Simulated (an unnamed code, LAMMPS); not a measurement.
# Which site? S in place of O in glassy 43SiO2-29B2O3-14K2O-14Al2O3 (mol %) (81 atoms), part 2 of 3

At which site of glassy 43SiO2-29B2O3-14K2O-14Al2O3 (mol %) (81 atoms) does S in place of O cost least, and what about the site decides it?

unnamed code; Kohn-Sham DFT, r2SCAN, PAW (set soft_2), plane waves.

The cell: 9 Si, 12 B, 6 K, 6 Al and 48 O. The quench rate of 10 K/ps is orders of magnitude faster than experiment. The starting topology of bonds comes from the classical model. Only the Γ point is sampled, in a cell whose shortest periodic width is 10 Å.

So far. Step 2 (Single point at the start): The r.m.s. force at the start is 1.2 eV/Å. Step 3 (Relaxation): The relaxation converged after 16 steps, 8.68 eV below its start, with a largest force component of 0.041 eV/Å.

## 4. Single point at the relaxed geometry

One more single point at the end of the walk gives the fuller output and checks the residual forces.

Input file input.yaml:

```yaml
crystal:
  lattice:
    - [10.17169, 0.0, 0.0]
    - [0.0, 10.17169, 0.0]
    - [0.0, 0.0, 10.17169]
  atoms:
    - { symbol: Si, position: [0.99632, 0.33291, 0.56024] }
    - { symbol: Si, position: [0.81432, 0.5231, 0.73584] }
    - { symbol: Si, position: [0.26475, 0.88588, 0.22647] }
    - { symbol: Si, position: [0.81815, 0.26397, 0.16577] }
    - { symbol: Si, position: [0.51244, 0.6546, 0.07418] }
    - { symbol: Si, position: [0.04322, 0.69258, 0.86582] }
    [... 69 atom lines left out ...]
    - { symbol: O, position: [0.25527, 0.21922, 0.23997] }
    - { symbol: O, position: [0.18482, 0.73387, 0.21938] }
    - { symbol: O, position: [0.71238, 0.27899, 0.04423] }
    - { symbol: O, position: [0.91497, 0.9902, 0.42958] }
    - { symbol: O, position: [0.38583, 0.72479, 0.78809] }
    - { symbol: O, position: [0.52877, 0.77343, 0.96495] }
kpoints:
  mp_grid: { grid: [1, 1, 1] }
hamiltonian:
  xc: r2scan
scf:
  occupations: { method: gaussian, width: 0.025 }
output:
  forces: true
  stress: true
  populations: true
  dos:
    method: { smearing: { sigma: 0.08 } }
    de: 0.1
    projected: { site_lists: { Al: [Al], B: [B], K: [K], O: [O], Si: [Si] } }
  eigenvalues: true
  write_density: true
  write_potential: true
  volumetric_format: npy
```

Command:

```sh
> dft run input.yaml --threads 4 --pin off --max-ram 8192MiB --backend cpu --events-out ev --progress --plain --runs-dir out
```

Numbers of over 12 decimals in the logs are rounded to 6 here.

What it wrote:

```text
[...]
Crystal: 81 atoms, lattice volume = 1052.396 Å³
Basis set: ecut = 500 eV, 26745 PW (Γ), exchange–correlation on 300×300×300 points (64 copies of the dense FFT grid, shifted against one another)
Bands: 297, of which v1, the nominal top of the filled ones, is band 216 counted from 1 (215 counted from 0)
Symmetry: 1 space group operations
[...]
k-points: 1
[...]
SCF iter   1: F=—  HF=-47515.224810 eV  |F-HF|=—  |Δ(HF+E_count)|=         —  Δρ=7.95e-3  dr2=6.51e-1  dr2_τ=7.11e0  ethr=1.77e-3  ⟨swp⟩=7.0  Hψ=1444  notcnv=0  defer=54
[...]
SCF iter  10: F=-47517.688055 eV  HF=-47517.688055 eV  |F-HF|=4.06e-8  |Δ(HF+E_count)|=   2.76e-7  Δρ=1.93e-6  dr2=3.69e-8  dr2_τ=4.49e-9  ethr=2.31e-11  ⟨swp⟩=22.0  Hψ=2811  notcnv=0
SCF 1 converged in 10 iterations: F = -47517.688055 eV  dr2 = 3.69e-8
[...]
WARN: The input density's exchange-correlation potential varies sharply where the density is thin. Do not read a vacuum level from v_tot or v_xc, or from such a field of the output density. On a cell that repeats whose density bears no net charge and no dipole along the vacuum's axis use v_es (v_loc + v_h of the components); [...]
SCF converged after 10 iterations
Free energy (F): -47517.688055 eV
[...]
Internal energy: -47517.688055 eV  (E = F + TS)
E sigma→0 (E₀):  -47517.688055 eV
Fermi energy:    5.428927 eV
[...]
--- Forces (eV/Å), atoms counted from 1 ---
  atom   1  Si     0.01100583    -0.00833204    -0.01753443
  atom   2  Si    -0.02190825    -0.00260795    -0.01413082
  atom   3  Si    -0.01239649     0.00897069     0.02481118
  atom   4  Si     0.02722536    -0.00858686     0.00421127
  atom   5  Si     0.01815968    -0.00191021     0.00819628
  atom   6  Si     0.01657156    -0.02703021     0.03255177
  atom   7  Si     0.00045790    -0.01698306    -0.01642841
  atom   8  Si    -0.00028152    -0.01001411     0.02237733
  atom   9  Si    -0.02334770     0.02098543    -0.00247895
  atom  10  B      0.03367589    -0.01968065    -0.00045458
  atom  11  B     -0.00999030     0.01729660     0.00762822
  atom  12  B      0.02006323    -0.00712134     0.00124126
  atom  13  B     -0.00103459     0.00341230    -0.00941330
  atom  14  B     -0.01489863    -0.00165276    -0.01683673
[...]
atom  80  O     -0.02385889     0.01847314    -0.00430202
  atom  81  O      0.00916973    -0.01017324     0.01378111
  max |Σ_I F_I| component: 1.87e-4 eV/Å
--- Stress (GPa, compression-positive) ---
       -1.351914       1.530304      -0.400379
        1.530304      -2.095932       0.344038
       -0.400371       0.344033      -1.824965
  P = ⅓ Tr σ = -1.7576 GPa (-17.576 kbar)
--- Band table (eV) ---
[...]
--- Löwdin populations: 81 sites ---
  site symbol       q [e]
     0     Si      2.1780
     1     Si      2.1936
     2     Si      2.2629
[...]
80      O      6.6716
  spilling = 0.009547 (of n_electrons = 432.000000)
```

Run time: 34 s. Hardware: 4 threads of AMD EPYC 7R13 (Zen 3), shared host; peak memory 2.6 GiB; 2.1 min of CPU time.

The program notes that the exchange-correlation potential is rough where the density is thin.

Read from the output:

```
free energy                                      : -47517.6881 eV
free energy per atom                             : -586.6381 eV/atom
SCF cycles                                       : 10
pressure                                         : -1.758 GPa
r.m.s. force component                           : 0.01331 eV/Å
longest force                                    : 0.04858 eV/Å
Fermi energy                                     : 5.429 eV
gap (highest filled to lowest empty level) : 4.527 eV
spilling of the projection                       : 0.009547
```

Löwdin charges by element and coordination (they lack the spilled electrons, 0.051 e an atom on average):

```csv
element,coordination,atoms,mean charge (e),spread,least,most
Al,all,6,1.42,0.0242,1.37,1.45
Al,4,5,1.42,0.0265,1.37,1.45
Al,5,1,1.42,0,1.42,1.42
B,all,12,0.661,0.0254,0.634,0.712
B,3,8,0.669,0.0273,0.638,0.712
B,4,4,0.645,0.0076,0.634,0.655
K,all,6,0.906,0.0131,0.884,0.923
K,5,2,0.916,0.0069,0.909,0.923
K,6,2,0.890,0.0061,0.884,0.896
K,7,1,0.918,0,0.918,0.918
K,8,1,0.908,0,0.908,0.908
O,all,48,-0.708,0.133,-0.968,-0.418
O,2,11,-0.678,0.139,-0.874,-0.442
O,3,33,-0.712,0.134,-0.968,-0.418
O,4,3,-0.772,0.0646,-0.864,-0.727
O,5,1,-0.740,0,-0.740,-0.740
Si,all,9,1.80,0.0319,1.74,1.84
```

Density of states as counts of states in windows of 1 eV (from the Fermi level), total and the larger projections:

| from (eV) | to (eV) | total | O p | B p | K p |
| --- | --- | --- | --- | --- | --- |
| -18 | -16 | 0.0 | 0.0 | 0.0 | 0.0 |
| -16 | -15 | 3.1 | 0.0 | 0.0 | 3.1 |
| -15 | -14 | 32.6 | 0.3 | 0.0 | 32.1 |
| -14 | -13 | 0.3 | 0.0 | 0.0 | 0.3 |
| -13 | -12 | 4.9 | 3.4 | 0.2 | 0.0 |
| -12 | -11 | 11.4 | 8.0 | 0.5 | 0.0 |
| -11 | -10 | 12.0 | 8.5 | 1.2 | 0.0 |
| -10 | -9 | 20.4 | 14.9 | 1.9 | 0.0 |
| -9 | -8 | 24.7 | 18.2 | 2.7 | 0.0 |
| -8 | -7 | 28.7 | 21.8 | 2.6 | 0.0 |
| -7 | -6 | 30.5 | 24.9 | 2.1 | 0.1 |
| -6 | -5 | 41.3 | 36.7 | 0.9 | 0.1 |
| -5 | -4 | 52.2 | 48.7 | 0.7 | 0.1 |
| -4 | -3 | 48.9 | 47.0 | 0.3 | 0.0 |
| -3 | -2 | 13.0 | 12.5 | 0.0 | 0.0 |
| -2 | 2 | 0.0 | 0.0 | 0.0 | 0.0 |
| 2 | 3 | 2.0 | 0.0 | 0.0 | 0.0 |
| 3 | 4 | 6.0 | 0.6 | 1.6 | 0.0 |
| 4 | 5 | 15.7 | 1.6 | 3.5 | 0.0 |

The curve was stored every 0.10 eV, coarse against its broadening of 0.08 eV, so these counts are rough.

Between -26 and -18 eV lie 96 more states.

The levels nearest the highest filled one (over half full), pooled over k-points and spins:

```
level less the highest filled one (eV)  occupation
                                -0.737           2
                                -0.684           2
                                -0.638           2
                                -0.426           2
                                -0.356           2
                                     0           2
                                  4.53           0
                                  5.75           0
                                  5.98           0
                                  5.98           0
                                  6.46           0
                                  6.54           0
```

Electrostatic potential energy in the ac plane at fractional y = 0.375, with atoms of Si and B and K and Al and O within 0.2 Å of it. With pseudopotentials it is smooth inside the atoms' cores, unlike the true potential.

Values in eV, 13 rows by 16 columns, each cell a mean:
```
  5 -14 -40 -29   1   8   9   7  -3 -25 -42 -25   4   9  10   8
  6  -5 -23 -14   5   9   8  -3 -20  -7 -15  -8  -8   8   9   8
  8   7   6   7   8  -2  -8 -34 -18   5   8   6   2   8   9   9
  9   9   9  10   9   1  -3 -24 -26 -11   9   9   8   8   7   8
 -5   1   0   8   6   7   8   5 -26 -27   7   9   9   5 -12  -7
-36  -3   7   6   3   4   8   9   6   5   7   8   9   8  -2 -31
-21   1   9   8 -14 -29   3   9   8   7   8   9  10   9   5 -10
-37  -7   9   8  -7 -19   4   8   7   2   2   9  10  10   9  -8
 -7   2   7   4  -8  -8  -6   4  -2 -33 -27   4   9   9   9   4
 -9  -4   5   3 -10  -6  -8 -21 -27 -18 -13   5   7   7   6   1
 -1   3   7   7   2  -2   3   0  -1   7   7   7   4   2 -20 -26
  6   7   7   8   7   7   8   9   9   8   6   6   5   5 -14 -19
  8   3  -6  -2   6   8   9   9   6  -6 -20  -6   6   9   9   9
```
Columns run along a (10.2 Å; values clipped at the 3rd and 97th percentile), rows up along c (10.2 Å). Atoms in or near the plane, at fractional coordinates: Si at (0.65, 0.96), B at (0.47, 0.77), B at (0.61, 0.31), K at (0.16, 0.93), Al at (0.33, 0.29), O at (0.32, 0.46), O at (0.55, 0.67), O at (0.93, 0.15), O at (0.02, 0.42).

Valence density in the ac plane at fractional y = 0.375, with atoms of Si and B and K and Al and O within 0.2 Å of it. It is the smooth field of the valence electrons, not physical close to the nuclei.

Ten steps, logarithmic in the rise over the least value, from '_' (0.0 e/Å³) to '@' (6.7 e/Å³), each cell a mean:
```
__::++##%%%%##==..______..::======--::::----::..__________
__::++%%%%%%##++::____..::==**##**++--::======--::________
__..==**%%%%**==........--++##%%##++--==++****++--..______
____::==++++--::::------==++****++==----++####**--..______
______........::--++****++++++++==::..::--++++==--..______
____..........::==**##**++==++++==--::..::::--::::......__
....::----::....--++++++++++**##%%**==::........::------::
::--==++++==::..::::------==##@@@@%%++::..__..::==++**++==
--==++****==--............--**%%@@%%++::..__..::==**##**++
----==++==--::::::::......::==++**++--..______::--++****==
::------::::::--======::......::--::....______..::--====--
++++--::....::++##%%##++::........::::....________..::--==
####++--....--**%%@@%%**--..__..::------::__________::==**
@@@@##==....::++##%%%%++::....::--++++==::..________::++##
@@%%**==....::--++**++--::....::==++++==--::..______::==##
****==::......::::--::::::----====++++++==--::..____..--==
----::......::::......::==**##****====++====--::......::::
::::....::::::::......--++%%@@%%**++========--::..::::----
==::....::------::....--++##%%%%++--::::::::::::--==****++
++--....::::::::::......--==++++--::........::::==**%%@@%%
++--..............______..::::::..........::::::==##@@@@%%
==::..____..______________________....::----::::--++####**
::......::::..__________________..::--======--::..::--==--
__..--++****==::__________....::::::--======--..____......
```
Columns run along a (10.2 Å), rows up along c (10.2 Å). Atoms in or near the plane, at fractional coordinates: Si at (0.65, 0.96), B at (0.47, 0.77), B at (0.61, 0.31), K at (0.16, 0.93), Al at (0.33, 0.29), O at (0.32, 0.46), O at (0.55, 0.67), O at (0.93, 0.15), O at (0.02, 0.42).

Between filled and empty levels lie 4.53 eV (at Γ alone); a semilocal functional tends to put such gaps too low. In a disordered cell it changes from sample to sample, and tail or defect levels can set it. Mean Löwdin charges: Al +1.42, B +0.66, K +0.91, O -0.71, Si +1.80 e (they miss 0.95 % of the electrons, so they add up to more than the cell's charge).

## 5. S on a site of O, site O41

The site has 2 bonded neighbours (B2) at 1.43 Å on average, by cutoffs that count no bonds between two metal atoms or like ions. The change is made in the relaxed cell and the atoms are relaxed again, with spin allowed.

Input file input.yaml:

```yaml
crystal:
  lattice:
    - [10.17169, 0.0, 0.0]
    - [0.0, 10.17169, 0.0]
    - [0.0, 0.0, 10.17169]
  atoms:
    [... atom lines 1 to 37 left out ...]
    - { symbol: O, position: [0.55376, 0.37239, 0.66575] }
    - { symbol: O, position: [0.22001, 0.14148, 0.45816] }
    - { symbol: O, position: [0.45986, 0.94581, 0.8171] }
    - { symbol: S, position: [0.3462, 0.58694, 0.33959], spin: 0.6 }
    - { symbol: O, position: [0.60085, 0.52923, 0.02621] }
    - { symbol: O, position: [0.38289, 0.16002, 0.67003] }
    - { symbol: O, position: [0.0386, 0.67944, 0.0269] }
    [... atom lines 45 to 81 left out ...]
magnetization:
  spin_polarized: true
kpoints:
  mp_grid: { grid: [1, 1, 1] }
hamiltonian:
  xc: r2scan
scf:
  occupations: { method: fermi_dirac, width: 0.025 }
  lower_state_search: "off"
output:
  forces: true
  eigenvalues: true
relax:
  f_tol: 0.05
  max_steps: 90
```

What it wrote:

```text
[...]
Pseudopotentials: kind: paw
Pseudopotential: Si, paw, valence charge 4, recommended cutoff 500 eV (meta_gga), Si.paw
Pseudopotential: B, paw, valence charge 3, recommended cutoff 500 eV (meta_gga), B.paw
Pseudopotential: K, paw, valence charge 9, recommended cutoff 500 eV (meta_gga), K.paw
Pseudopotential: Al, paw, valence charge 3, recommended cutoff 500 eV (meta_gga), Al.paw
Pseudopotential: O, paw, valence charge 6, recommended cutoff 500 eV (meta_gga), O.paw
Pseudopotential: S, paw, valence charge 6, recommended cutoff 500 eV (meta_gga), S.paw
[...]
Crystal: 81 atoms, lattice volume = 1052.396 Å³
Basis set: ecut = 500 eV, 26745 PW (Γ), exchange–correlation on 300×300×300 points (64 copies of the dense FFT grid, shifted against one another)
Bands: 298, of which v1, the nominal top of the filled ones, is band 216 counted from 1 (215 counted from 0)
Symmetry: 1 space group operations
Space group: P1 (ITA 1), of the structure as read, at distance tolerance 1.0e-4 Å
Magnetic group: BNS 1.1 (UNI 1), of the structure as read, at distance tolerance 1.0e-4 Å
k-points: 1
[...]
Initial density: superposition of atomic densities (chi_scale 0.1, normalization cell, long waves 1 % of neutral atoms (reshape's long-wave potential 1.01 eV rms, cloud 2.69 Å wide))
Starting moments: Σ|m| = 1.8 μB on 3 of 81 sites
Initial wavefunctions: pseudopotential atomic-orbital guess
[...]
SCF iter   1: F=-47797.667724 eV  HF=-47875.663844 eV  |F-HF|=7.80e1  |Δ(HF+E_count)|=         —  Δρ=5.13e-2 (↑5.01e-2 ↓5.13e-2)  dr2=1.22e2  dr2_τ=3.94e0  dr2_m=2.38e-1  M=0.000 μB ∫|m|=0.357 μB  β_m=0.30  ethr=3.10e-3  ⟨swp⟩=7.0  Hψ=2893  notcnv=0  defer=142
preconditioner: auto → Resta (q_TF=auto, 2.352 Å⁻¹)  ε∞=2.9  [insulator: Δε(μ)=2.552 eV  Ē_g=17.065 eV  σ=0.025 eV  W_gap=1.00  n_scr=250 (ndim 8)  ℏωp=23.5 eV  f_vac=0.066  D(μ)=0.00/eV (n_scr^D=0)  ε∞_Penn≈2.9]
spin=Collinear: Resta preconditioning applied to the charge; magnetization (m = ρ↑ − ρ↓) channel mixes plain (no charge-response kernel on spin).
SCF iter   2: F=-47831.737386 eV  HF=-47852.739957 eV  |F-HF|=2.10e1  |Δ(HF+E_count)|=    2.29e1  Δρ=2.88e-2 (↑2.78e-2 ↓2.88e-2)  dr2=4.25e1  dr2_τ=3.78e-1  dr2_m=1.21e-1  M=0.000 μB ∫|m|=0.311 μB  β_m=0.30  ethr=3.10e-3  ⟨swp⟩=3.0  Hψ=1145  notcnv=0  defer=150  κ⁻¹=1.0e0(r=1)
SCF iter   3: F=-47843.518285 eV  HF=-47845.683925 eV  |F-HF|=2.17e0  |Δ(HF+E_count)|=    7.06e0  Δρ=1.51e-2 (↑1.45e-2 ↓1.51e-2)  dr2=7.56e0  dr2_τ=2.13e-1  dr2_m=6.18e-2  M=0.000 μB ∫|m|=0.352 μB  β_m=0.30  ethr=3.10e-3  ⟨swp⟩=4.5  Hψ=1380  notcnv=0  defer=152  κ⁻¹=1.9e-2(r=2)
[...]
SCF 1 converged in 13 iterations: F = -47845.293778 eV  dr2 = 1.25e-6
[...]
relax step   1: F+E_penalty+E_count = -47845.29377801 eV  Δ(F+E_penalty+E_count) = +0.000e0 eV  max|allowed force component| = 1.826e1 eV/Å  Δτ_max = 0.0000 Å  (13 SCF iters, dr2 threshold 6.25e-5 eV, accepted)
[...]
relax step   2: F+E_penalty+E_count = -47850.04806325 eV  Δ(F+E_penalty+E_count) = -4.754e0 eV  max|allowed force component| = 9.411e0 eV/Å  Δτ_max = 0.1337 Å  (8 SCF iters, dr2 threshold 1.00e-4 eV, accepted)
[...]
relax step   5: F+E_penalty+E_count = -47853.05276318 eV  Δ(F+E_penalty+E_count) = -9.158e-3 eV  max|allowed force component| = 1.341e0 eV/Å  Δτ_max = 0.2000 Å  (8 SCF iters, dr2 threshold 4.89e-5 eV, accepted)
[...]
relax step  10: F+E_penalty+E_count = -47853.40165894 eV  Δ(F+E_penalty+E_count) = -1.952e-2 eV  max|allowed force component| = 9.746e-2 eV/Å  Δτ_max = 0.0630 Å  (7 SCF iters, dr2 threshold 6.60e-6 eV, accepted)
[...]
relax step  14: F+E_penalty+E_count = -47853.45778730 eV  Δ(F+E_penalty+E_count) = -2.419e-2 eV  max|allowed force component| = 2.653e-1 eV/Å  Δτ_max = 0.1463 Å  (8 SCF iters, dr2 threshold 6.05e-6 eV, accepted)
Step cancelled. What follows is not a result of the run: it is the report of the last solve that finished, which converged after 8 SCF iterations.
Magnetization: 0.0000 μB (216.0000 up, 216.0000 down)
Absolute magnetization: 0.0002 μB (∫|ρ↑−ρ↓|, with the PAW one-centre terms)
Spin contamination: 0.0000 ħ² per cell (⟨S²⟩ above its minimum at these occupations)
Per-site moments (μB) at R_I (Å): [(-1.674685815853044e-9, 0.665722), (-5.857551753634809e-9, 0.663047), (-1.0404792625259629e-7, 0.642476), (-5.009865710221142e-9, 0.662145), (3.187628618403866e-7, 0.666031), [...]
Free energy (F): -47853.457787 eV
Harris-Foulkes:  -47853.457782 eV  (|F-HF|=5.31e-6)
Internal energy: -47853.457787 eV  (E = F + TS)
E sigma→0 (E₀):  -47853.457787 eV
Fermi energy:    5.606605 eV
--- Per-component energies (eV) ---
[...]
Σ components = -47853.457787   (vs F -47853.457787, Δ=0.00e0)
--- Forces (eV/Å), atoms counted from 1 ---
  atom   1  Si     0.00532205     0.03755964     0.02017221
  atom   2  Si     0.00921042    -0.00469948     0.12641517
  atom   3  Si     0.12818455     0.06480284    -0.02009819
  atom   4  Si     0.11162493    -0.01623254     0.10379881
[...]
atom  81  O     -0.00180460     0.02929803    -0.05389841
  max |Σ_I F_I| component: 1.44e-3 eV/Å
--- Band table (eV) ---
  k-point 0 ↑: bands = ["-26.7713", "-26.4692", "-26.3336", "-26.2214", [... 282 levels ...], "13.8666", "13.9546", "13.9668", "14.0438", "14.1053", "14.1566", "14.1828", "14.2924", "14.3105", "14.3744", "14.4052", "14.4834"]
  k-point 0 ↓: bands = ["-26.7713", "-26.4692", "-26.3336", "-26.2214", [... 282 levels ...], "13.8666", "13.9546", "13.9668", "14.0438", "14.1053", "14.1565", "14.1828", "14.2924", "14.3105", "14.3744", "14.4052", "14.4834"]
End of that report.
Error: SIGTERM received: cancelled by the caller after 14 completed ionic steps
```

Elapsed: 14 min, on 4 threads; peak memory 3.7 GiB.

The relaxation was stopped at its limit after 14 steps, 8.16 eV below its start, with a largest force component of 0.27 eV/Å.

A closer look about the S atom, after relaxation: 13 atoms, nearest first, numbered in the order of the input, with positions taken from that point.

| atom | x | y | z | distance (Å) | bonds |
| --- | --- | --- | --- | --- | --- |
| S41 | 0.00 | 0.00 | 0.00 | 0.00 | 3 |
| B14 | -1.10 | 0.04 | -1.56 | 1.91 | 4 |
| B20 | -0.88 | -0.90 | 1.44 | 1.92 | 4 |
| Al30 | -0.53 | -2.47 | -0.67 | 2.61 | 5 |
| O64 | 0.02 | -0.63 | 2.55 | 2.63 | 3 |
| O48 | -1.86 | -1.28 | -1.45 | 2.68 | 4 |
| O49 | -0.23 | 0.07 | -2.70 | 2.71 | 2 |
| O34 | -0.84 | -2.38 | 1.11 | 2.76 | 3 |
| B10 | 0.52 | 2.67 | 0.64 | 2.80 | 3 |
| O53 | -2.21 | -0.46 | 1.79 | 2.88 | 2 |
| O77 | -2.04 | 1.30 | -1.58 | 2.89 | 3 |
| O67 | 2.06 | 1.17 | -1.76 | 2.95 | 3 |
| O60 | -0.03 | 2.91 | -0.59 | 2.97 | 3 |

The column of bonds counts only the pairs O-B within 1.83 Å, O-Si within 2.08 Å, O-Al within 2.27 Å, O-K within 3.33 Å, B-S within 2.31 Å, Al-S within 3.01 Å; other neighbours, such as metal atoms beside each other in a compound, aren't counted, and periodic images can show an atom twice.

The largest move is 0.68 Å, by O60.

## 6. S on a site of O, site O74

The site has 5 bonded neighbours (K3SiB) at 2.44 Å on average. 

Input and log are left out; they have the form of those shown for this kind of step.

It took 11 min on 4 threads of AMD EPYC 7R13 (Zen 3), shared host; peak memory 3.7 GiB.

The relaxation was stopped at its limit after 10 steps, 7.44 eV below its start, with a largest force component of 0.29 eV/Å.

(Continued in part 3 of 3.)

[Logs are printed without paths, hosts, clocks, repeated set-up lines and the standing remarks that a program may print on its own settings, such as how far it seeks lower states.]

[Hosts, paths, dates, database ids (printed as entryN), source tags and the programs' standing remarks are cut or masked in the printed files.]
